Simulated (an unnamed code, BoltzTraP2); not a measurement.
## Sr2SeO (invented, started as CuAu-ordered zincblende): band edges, effective masses and transport

Aim: where do the bands of Sr2SeO (invented, started as CuAu-ordered zincblende) have their extrema, how heavy are electrons and holes, and what Seebeck coefficient follows?

Main program and level: unnamed code; DFT LDA, scalar-relativistic, plane waves, PAW.

Most raw output is cut from this account.

### 1. The starting structure

The structure is tetragonal, space group P-4m2 (No. 115). Conventional cell: a = 4.621 Å, b = 4.621 Å, c = 6.536 Å, α = 90.00°, β = 90.00°, γ = 90.00°. Nearest to O lie 4 Sr at 2.83 Å. Nearest to Se lie 4 Sr at 2.83 Å. Nearest to Sr lie 2 O at 2.83 Å and 2 Se at 2.83 Å. Farther neighbours and most contacts between anions are not listed.

Coordinates:

```cif
data_structure
_symmetry_space_group_name_H-M 'P 1'
_symmetry_Int_Tables_number 1
_cell_length_a 4.6214
_cell_length_b 4.6214
_cell_length_c 6.5356
_cell_angle_alpha 90.000
_cell_angle_beta 90.000
_cell_angle_gamma 90.000
_cell_volume 139.58
loop_
_atom_site_label
_atom_site_type_symbol
_atom_site_fract_x
_atom_site_fract_y
_atom_site_fract_z
_atom_site_occupancy
O1 O 0.00000 0.00000 0.00000 1
Se2 Se 0.50000 0.50000 0.50000 1
Sr3 Sr 0.00000 0.50000 0.25000 1
Sr4 Sr 0.50000 0.00000 0.75000 1
```

### 2. A first look on a coarse mesh

A coarse mesh with broad smearing shows cheaply whether there is a gap and how far the cell is from rest. The later settings follow from it.

input.yaml reads:

```yaml
crystal:
  lattice:
    - [4.62137, 0.0, 0.0]
    - [0.0, 4.62137, 0.0]
    - [0.0, 0.0, 6.53561]
  atoms:
    - { symbol: O, position: [0.0, 0.0, 0.0] }
    - { symbol: Se, position: [0.5, 0.5, 0.5] }
    - { symbol: Sr, position: [0.0, 0.5, 0.25] }
    - { symbol: Sr, position: [0.5, 0.0, 0.75] }
kpoints:
  mp_grid: { grid: [4, 4, 4] }
hamiltonian:
  xc: lda
scf:
  occupations: { method: gaussian, width: 0.1 }
output:
  forces: true
  stress: true
  eigenvalues: true
```

The run is started by

```sh
$ dft run input.yaml --threads 2 --pin off --max-ram 5120MiB --backend cpu --events-out ev --progress --plain --runs-dir out
```

Run time: 2.3 s. Hardware: 2 threads of Intel Xeon Platinum 8559C (Emerald Rapids), shared host; peak memory 0.41 GiB.

A gap read on the k-mesh alone can miss the band edges.

Numbers from this step:

* free energy: -12831.5664 eV
* pressure: -4.035 GPa
* energy per atom: -3207.8916 eV
* volume per atom: 34.90 Å³
* VBM k: -0.5, -0.5, 0
* CBM k: 0, 0, 0
* gap on the ground-state mesh: 1.506 eV
* direct gap on the ground-state mesh: 1.584 eV

Force by atom:

```csv
atom,x (eV/Å),y (eV/Å),z (eV/Å),size
O1,0.00,0.00,0.00,0.00
Se2,0.00,0.00,0.00,0.00
Sr3,0.00,0.00,-2.38,2.38
Sr4,0.00,0.00,2.38,2.38
```

The cell starts stretched (-4.0 GPa), and the mesh shows a gap of 1.51 eV.

### 3. Rough relaxation

The start is far from rest, so a rough relaxation on the coarse mesh comes first.

input.yaml: that of step 2 with these lines changed.

```diff
@@ -20 +20,6 @@
   eigenvalues: true
+relax:
+  adjacent_minimum: "off"
+  f_tol: 0.05
+  max_steps: 80
+  cell: { stress_tol: 0.5 }
```

It took 13 s on 2 threads; peak memory 0.43 GiB.

The steps of the relaxation:

```csv
step,energy less that of the first step (eV),largest force component (eV/Å),pressure (GPa),volume (Å³)
1,0.0000,2.3770,-4.03,139.58
2,-0.8584,1.2253,-5.04,134.52
3,-1.4770,0.0228,-3.27,121.62
4,-1.5772,0.3244,-0.18,112.42
5,-1.5927,0.0230,0.04,112.04
6*,-1.5832,0.0239,-0.10,112.04
```

Relaxation steps marked * repeat the geometry before them on a plane-wave basis chosen anew for their cell, so energy and pressure can jump there.

Forces are held to the 8 operations that the run works with; a distortion that breaks them can't arise in this run.

| conventional cell, symmetrised | before | after | change |
| --- | --- | --- | --- |
| a (Å) | 4.621 | 4.298 | -7.0 % |
| b (Å) | 4.621 | 4.298 | -7.0 % |
| c (Å) | 6.536 | 6.065 | -7.2 % |
| volume (Å³/atom) | 34.90 | 28.01 | -19.7 % |

The atoms that moved most (Å, as changes of fractional coordinates times the final cell):

```
atom     dx     dy      dz  length
 Sr4  0.000  0.000   0.386   0.386
 Sr3  0.000  0.000  -0.386   0.386
```

Final coordinates:

```xyz
4
Lattice="4.2980 0.0000 0.0000 0.0000 4.2980 0.0000 0.0000 0.0000 6.0652" Properties=species:S:1:pos:R:3 pbc="T T T"
O     0.0000    0.0000    0.0000
Se    2.1490    2.1490    3.0326
Sr    0.0000    2.1490    1.1303
Sr    2.1490    0.0000    4.9349
```

Numbers from this step:

```
free energy                         : -12833.1495 eV
pressure                            : -0.1028 GPa
energy per atom                     : -3208.2874 eV
volume per atom                     : 28.01 Å³
VBM k                               : 0, -0.5, 0
gap on the ground-state mesh        : 1.501 eV
direct gap on the ground-state mesh : 1.530 eV
```

The relaxation ends with a largest force component of 0.024 eV/Å and a pressure of -0.10 GPa.

### 4. Relaxing the structure, k-mesh 6×6×6

Band edges move by tens of meV for each per cent of volume, so cell and ions are relaxed before anything is read from the bands.

input.yaml reads:

```yaml
crystal:
  lattice:
    - [4.2979754552, 0.0, 0.0]
    - [0.0, 4.2979754552, 0.0]
    - [0.0, 0.0, 6.0651843966]
  atoms:
    - { symbol: O, position: [0.0, 0.0, 0.0] }
    - { symbol: Se, position: [0.5, 0.5, 0.5] }
    - { symbol: Sr, position: [0.0, 0.5, 0.1863559319] }
    - { symbol: Sr, position: [0.5, 0.0, 0.8136440681] }
kpoints:
  mp_grid: { grid: [6, 6, 6] }
hamiltonian:
  xc: lda
scf:
  occupations: { method: gaussian, width: 0.02 }
output:
  forces: true
  stress: true
  eigenvalues: true
  write_density: true
  write_potential: true
  elf: true
  volumetric_format: npy
relax:
  adjacent_minimum: "off"
  f_tol: 0.005
  max_steps: 80
  cell: { stress_tol: 0.05 }
```

Run time: 1.7 min. Hardware: 2 threads; peak memory 0.47 GiB; 3.3 min of CPU time.

The steps of the relaxation:

```
step  energy less that of the first step (eV)  largest force component (eV/Å)  pressure (GPa)  volume (Å³)
   1                                   0.0000                          0.0305           -0.11       112.04
   2                                  -0.0017                          0.0257            0.03       111.62
   3                                  -0.0056                          0.0242            0.24       110.93
   4                                  -0.0226                          0.0122            0.10       110.07
   5                                  -0.0585                          0.0975           -0.19       108.77
   6                                  -0.1189                          0.1997           -0.53       106.86
   7                                  -0.1961                          0.3024           -0.85       104.37
   8                                  -0.2733                          0.3872           -1.12       101.25
   9                                  -0.3558                          0.3190            0.03        95.83
  10                                  -0.3974                          0.0318            0.75        95.18
  11                                  -0.4169                          0.0236           -0.10        95.04
  12                                  -0.4200                          0.0128            0.12        94.33
  13                                  -0.4203                          0.0052           -0.08        94.53
  14                                  -0.4207                          0.0027           -0.02        94.40
  15                                  -0.4208                          0.0012            0.01        94.35
  16                                  -0.4208                          0.0006            0.00        94.33
  17                                  -0.4208                          0.0001            0.00        94.36
 18*                                  -0.4620                          0.0002            0.47        94.36
  19                                  -0.4635                          0.0045            0.08        94.65
  20                                  -0.4608                          0.0039           -0.54        95.69
  21                                  -0.4636                          0.0003            0.01        94.78
 22*                                  -0.4642                          0.0003            0.02        94.78
```

Relaxation steps marked * repeat the geometry before them on a plane-wave basis chosen anew for their cell, so energy and pressure can jump there. Relaxation step 20 was tried and not accepted.

Forces are held to the 8 operations that the run works with; a distortion that breaks them can't arise in this run.

```
     cell as run  before  after   change
           a (Å)   4.298  4.831  +12.4 %
           b (Å)   4.298  4.831  +12.4 %
           c (Å)   6.065  4.060  -33.1 %
volume (Å³/atom)   28.01  23.69  -15.4 %
```

The atoms that moved most (Å, as changes of fractional coordinates times the final cell):

| atom | dx | dy | dz | length |
| --- | --- | --- | --- | --- |
| Sr4 | 0.000 | 0.000 | 0.750 | 0.750 |
| Sr3 | 0.000 | 0.000 | -0.750 | 0.750 |

This step gave:

- free energy: -12833.6169 eV
- pressure: 0.01744 GPa
- energy per atom: -3208.4042 eV
- volume per atom: 23.69 Å³
- VBM k: 0, 0, 0
- gap on the ground-state mesh: 1.594 eV
- direct gap on the ground-state mesh: 1.594 eV

Valence density in the ab plane at fractional z = 0.002, with atoms of O and Sr within 0.2 Å of it. It is the smooth field of the valence electrons, not physical close to the nuclei.

Ten even steps from '0' (0.1 e/Å³) to '9' (6.9 e/Å³), each cell a mean:
```
74100233310026
21000122200001
00000000000000
00000000000000
22000000000012
33100000000023
23200000000023
32100000000023
11000000000001
00000000000000
10000011100000
42000233310013
95100332320027
```
Columns run along a (4.8 Å), rows up along b (4.8 Å). Atoms in or near the plane, at fractional coordinates: O at (0.00, 0.00), Sr at (0.00, 0.50), Sr at (0.50, 0.00).

ELF in the ab plane at fractional z = 0.002, with atoms of O and Sr within 0.2 Å of it. It is the smooth field of the valence electrons, not physical close to the nuclei.

Ten even steps from '_' (0.02) to '@' (0.84), each cell a mean:
```
##@@%%::++@@**==%%@@::==@@%%
@@@@**..--@@@@@@@@**..--%%@@
----::____--**##++..__..::--
++==..__________________::==
@@@@##::______________==%%@@
==%%@@==______..____..##@@**
..##@@++____....____..%%@@==
##@@%%--____________..**@@%%
%%##==________________::++%%
::....____..::--::______..::
##**==....##@@@@%%==__::++##
@@@@##::==@@%%%%@@%%::==@@@@
==%%%%::**@@--..##@@--==@@##
```
Columns run along a (4.8 Å), rows up along b (4.8 Å). Atoms in or near the plane, at fractional coordinates: O at (0.00, 0.00), Sr at (0.00, 0.50), Sr at (0.50, 0.00).

Electrostatic potential energy in the ab plane at fractional z = 0.002, with atoms of O and Sr within 0.2 Å of it. With pseudopotentials it is smooth inside the atoms' cores, unlike the true potential.

Ten even steps from '0' (-132 eV) to '9' (10 eV), each cell a mean:
```
67999510379997
89999865789999
99999998999999
99999999999999
57899999999986
03799999999851
02799999999850
25899999999973
78999999999998
99999999999999
99999887899999
78999732589998
57998400179986
```
Columns run along a (4.8 Å; values clipped at the 3rd and 97th percentile), rows up along b (4.8 Å). Atoms in or near the plane, at fractional coordinates: O at (0.00, 0.00), Sr at (0.00, 0.50), Sr at (0.50, 0.00).

### 5. Relaxing the structure, k-mesh 6×6×8

This relaxation starts from the cell in which the run before ended, with a plane-wave basis chosen for that cell.

input.yaml, the sections that differ from step 4:

```yaml
crystal:
  lattice:
    - [4.8314767782, 0.0, 0.0]
    - [0.0, 4.8314767782, 0.0]
    - [0.0, 0.0, 4.0602293591]
  atoms:
    - { symbol: O, position: [0.0, 0.0, 0.0] }
    - { symbol: Se, position: [0.5, 0.5, 0.5] }
    - { symbol: Sr, position: [0.0, 0.5, 0.001549228] }
    - { symbol: Sr, position: [0.5, 0.0, 0.998450772] }
kpoints:
  mp_grid: { grid: [6, 6, 8] }
# hamiltonian, scf, output, relax: as in step 4
```

Elapsed: 9.3 s, on 2 threads; peak memory 0.47 GiB.

Little changed from the start: no atom moved by 0.005 Å and no cell edge by 0.1 %.

Numbers from this step:

```
free energy     : -12833.6174 eV
pressure        : 0.01505 GPa
energy per atom : -3208.4044 eV
```

### 6. Tighter thresholds

The runs that follow take small differences, which need a base closer to rest than an ordinary relaxation gives.

input.yaml: that of step 5 with these lines changed.

```diff
@@ -15,3 +15,3 @@
 scf:
-  occupations: { method: gaussian, width: 0.02 }
+  occupations: { method: fixed }
 output:
@@ -26,4 +26,4 @@
   adjacent_minimum: "off"
-  f_tol: 0.005
-  max_steps: 80
-  cell: { stress_tol: 0.05 }
+  f_tol: 0.001
+  max_steps: 60
+  cell: { stress_tol: 0.01 }
```

Run time: 27 s. Hardware: 2 threads; peak memory 0.47 GiB.

Step by step:

| step | energy less that of the first step (eV) | largest force component (eV/Å) | pressure (GPa) | volume (Å³) |
| --- | --- | --- | --- | --- |
| 1 | 0.0000 | 0.0003 | 0.02 | 94.78 |
| 2 | 0.0000 | 0.0004 | -0.02 | 94.78 |
| 3 | 0.0000 | 0.0004 | 0.00 | 94.77 |
| 4 | 0.0000 | 0.0004 | 0.00 | 94.77 |
| 5 | 0.0000 | 0.0001 | 0.00 | 94.77 |
| 6 | 0.0000 | 0.0000 | 0.01 | 94.76 |
| 7* | 0.0000 | 0.0000 | 0.01 | 94.76 |

Relaxation steps marked * repeat the geometry before them on a plane-wave basis chosen anew for their cell, so energy and pressure can jump there.

The run keeps the 8 symmetry operations that it works with, so distortions that break them were not tested.

```csv
cell as run,before,after,change
a (Å),4.831,4.833,+0.0 %
b (Å),4.831,4.833,+0.0 %
c (Å),4.060,4.057,-0.1 %
volume (Å³/atom),23.69,23.69,-0.0 %
```

This step gave:

| Property | Result |
| --- | --- |
| free energy | -12833.6175 eV |
| pressure | 0.006351 GPa |
| gap on the ground-state mesh | 1.595 eV |
| direct gap on the ground-state mesh | 1.595 eV |

ELF in the ab plane at fractional z = 0.000, with atoms of O and Sr within 0.2 Å of it. It is the smooth field of the valence electrons, not physical close to the nuclei.

Ten even steps from '0' (0.02) to '9' (0.83), each cell a mean:
```
79825964892498
99613999971389
54301478620134
32100011100012
98510000000279
79940000001698
07950011001894
38940001001796
99720000000499
65200000000135
22100245410012
87512799951368
89725987982499
48826930793597
```
Columns run along a (4.8 Å), rows up along b (4.8 Å). Atoms in or near the plane, at fractional coordinates: O at (0.00, 0.00), Sr at (0.00, 0.50), Sr at (0.50, 0.00).

Electrostatic potential energy in the ab plane at fractional z = 0.000, with atoms of O and Sr within 0.2 Å of it. With pseudopotentials it is smooth inside the atoms' cores, unlike the true potential.

Ten even steps from '_' (-133 eV) to '@' (10 eV), each cell a mean:
```
**##@@@@@@++..__::##@@@@%%##
%%@@@@@@@@%%++++**%%@@@@@@%%
@@@@@@@@@@@@%%%%%%@@@@@@@@@@
@@@@@@@@@@@@@@@@@@@@@@@@@@@@
##%%@@@@@@@@@@@@@@@@@@@@%%##
..==%%@@@@@@@@@@@@@@@@%%**::
__::##@@@@@@@@@@@@@@@@%%++__
__--##@@@@@@@@@@@@@@@@%%++..
==**%%@@@@@@@@@@@@@@@@@@%%++
%%@@@@@@@@@@@@@@@@@@@@@@@@@@
@@@@@@@@@@@@@@@@@@@@@@@@@@@@
@@@@@@@@@@%%####%%@@@@@@@@@@
##%%@@@@@@**--::==%%@@@@@@##
++##@@@@%%==____..##@@@@%%**
```
Columns run along a (4.8 Å; values clipped at the 3rd and 97th percentile), rows up along b (4.8 Å). Atoms in or near the plane, at fractional coordinates: O at (0.00, 0.00), Sr at (0.00, 0.50), Sr at (0.50, 0.00).

Valence density in the ab plane at fractional z = 0.000, with atoms of O and Sr within 0.2 Å of it. It is the smooth field of the valence electrons, not physical close to the nuclei.

Ten even steps from '0' (0.1 e/Å³) to '9' (7.0 e/Å³), each cell a mean:
```
84100233310026
21000122200002
00000000000000
00000000000000
21000000000001
33100000000023
23200000000023
33100000000023
32000000000012
00000000000000
00000000000000
10000012100001
52000233310014
95100332320028
```
Columns run along a (4.8 Å), rows up along b (4.8 Å). Atoms in or near the plane, at fractional coordinates: O at (0.00, 0.00), Sr at (0.00, 0.50), Sr at (0.50, 0.00).

### 7. Bands over the whole zone

A mesh of 12×12×14 points at fixed density shows where the extrema lie and feeds the interpolation.

input.yaml reads:

```yaml
crystal:
  lattice:
    - [4.8327060854, 0.0, 0.0]
    - [0.0, 4.8327060854, 0.0]
    - [0.0, 0.0, 4.0573022502]
  atoms:
    - { symbol: O, position: [0.0, 0.0, 0.0] }
    - { symbol: Se, position: [0.5, 0.5, 0.5] }
    - { symbol: Sr, position: [0.0, 0.5, -6.9929e-05] }
    - { symbol: Sr, position: [0.5, 0.0, 1.000069929] }
kpoints:
  mp_grid: { grid: [6, 6, 8] }
  band_path:
    path:
      - [[0.0, 0.0, 0.0], [0.0, 0.5, 0.0], [0.5, 0.5, 0.0], [0.0, 0.0, 0.0], [0.0, 0.0, 0.5], [0.0, 0.5, 0.5], [0.5, 0.5, 0.5], [0.0, 0.0, 0.5]]
      - [[0.0, 0.5, 0.0], [0.0, 0.5, 0.5]]
      - [[0.5, 0.5, 0.0], [0.5, 0.5, 0.5]]
    npoints: 8
hamiltonian:
  xc: lda
scf:
  occupations: { method: gaussian, width: 0.01 }
  n_extra_bands: 10
output:
  eigenvalues: true
  boltztrap: { nscf_kmesh: [12, 12, 14] }
checkpoint:
  read: start.run
  write: ck
  compress: false
  write_wavefunctions: false
  write_every: 100000
```

Wall time 18 s (2 threads); peak memory 0.61 GiB.

Electronic bands along the path, in eV, zero at the Fermi level of the run; v1 is the highest filled band, c1 the lowest empty one:

```
    point     v4     v3     v2     v1    c1    c2    c3    c4
        Γ  -1.46  -0.88  -0.80  -0.80  0.80  1.97  2.06  2.48
  halfway  -1.73  -1.69  -1.07  -0.99  1.32  2.51  2.93  3.51
        X  -1.90  -1.88  -1.21  -1.14  1.96  3.19  3.77  4.44
  halfway  -2.19  -2.14  -1.84  -1.34  2.60  3.41  4.44  4.64
        M  -2.36  -2.35  -2.35  -1.47  3.43  3.43  3.94  5.17
  halfway  -1.93  -1.82  -1.65  -1.22  1.78  3.48  3.52  4.04
        Γ  -1.46  -0.88  -0.80  -0.80  0.80  1.97  2.06  2.48
  halfway  -2.32  -1.30  -0.83  -0.83  2.28  2.36  3.69  4.21
        Z  -2.71  -1.57  -0.84  -0.84  2.54  4.73  4.82  4.82
  halfway  -2.62  -1.66  -1.36  -0.96  3.16  4.01  4.71  4.85
        R  -2.54  -2.40  -1.10  -1.06  3.42  3.67  4.06  4.82
  halfway  -2.52  -2.29  -1.93  -1.52  3.07  3.42  3.72  4.83
        A  -2.66  -2.36  -2.04  -2.04  2.68  2.68  3.83  4.79
  halfway  -2.38  -1.81  -1.78  -1.49  3.21  3.87  4.31  4.88
        Z  -2.71  -1.57  -0.84  -0.84  2.54  4.73  4.82  4.82
jump to X  -1.90  -1.88  -1.21  -1.14  1.96  3.19  3.77  4.44
  halfway  -2.43  -2.23  -1.29  -1.10  3.13  4.03  4.11  4.33
        R  -2.54  -2.40  -1.10  -1.06  3.42  3.67  4.06  4.82
jump to M  -2.36  -2.35  -2.35  -1.47  3.43  3.43  3.94  5.17
  halfway  -2.54  -2.26  -2.26  -1.95  3.43  3.43  3.91  5.30
        A  -2.66  -2.36  -2.04  -2.04  2.68  2.68  3.83  4.79
```

On this path the gap is direct, 1.60 eV, with the valence top at Γ and the conduction bottom at Γ.

(Part 1 of 2 ends here.)

[Launcher and loader lines and one remark on files are left out of these logs.]

[Logs are printed without paths, hosts, clocks, repeated set-up lines and the standing remarks that a program may print on its own settings, such as how far it seeks lower states.]

[Hosts, paths, dates, database ids (printed as entryN), source tags and the programs' standing remarks are cut or masked in the printed files.]
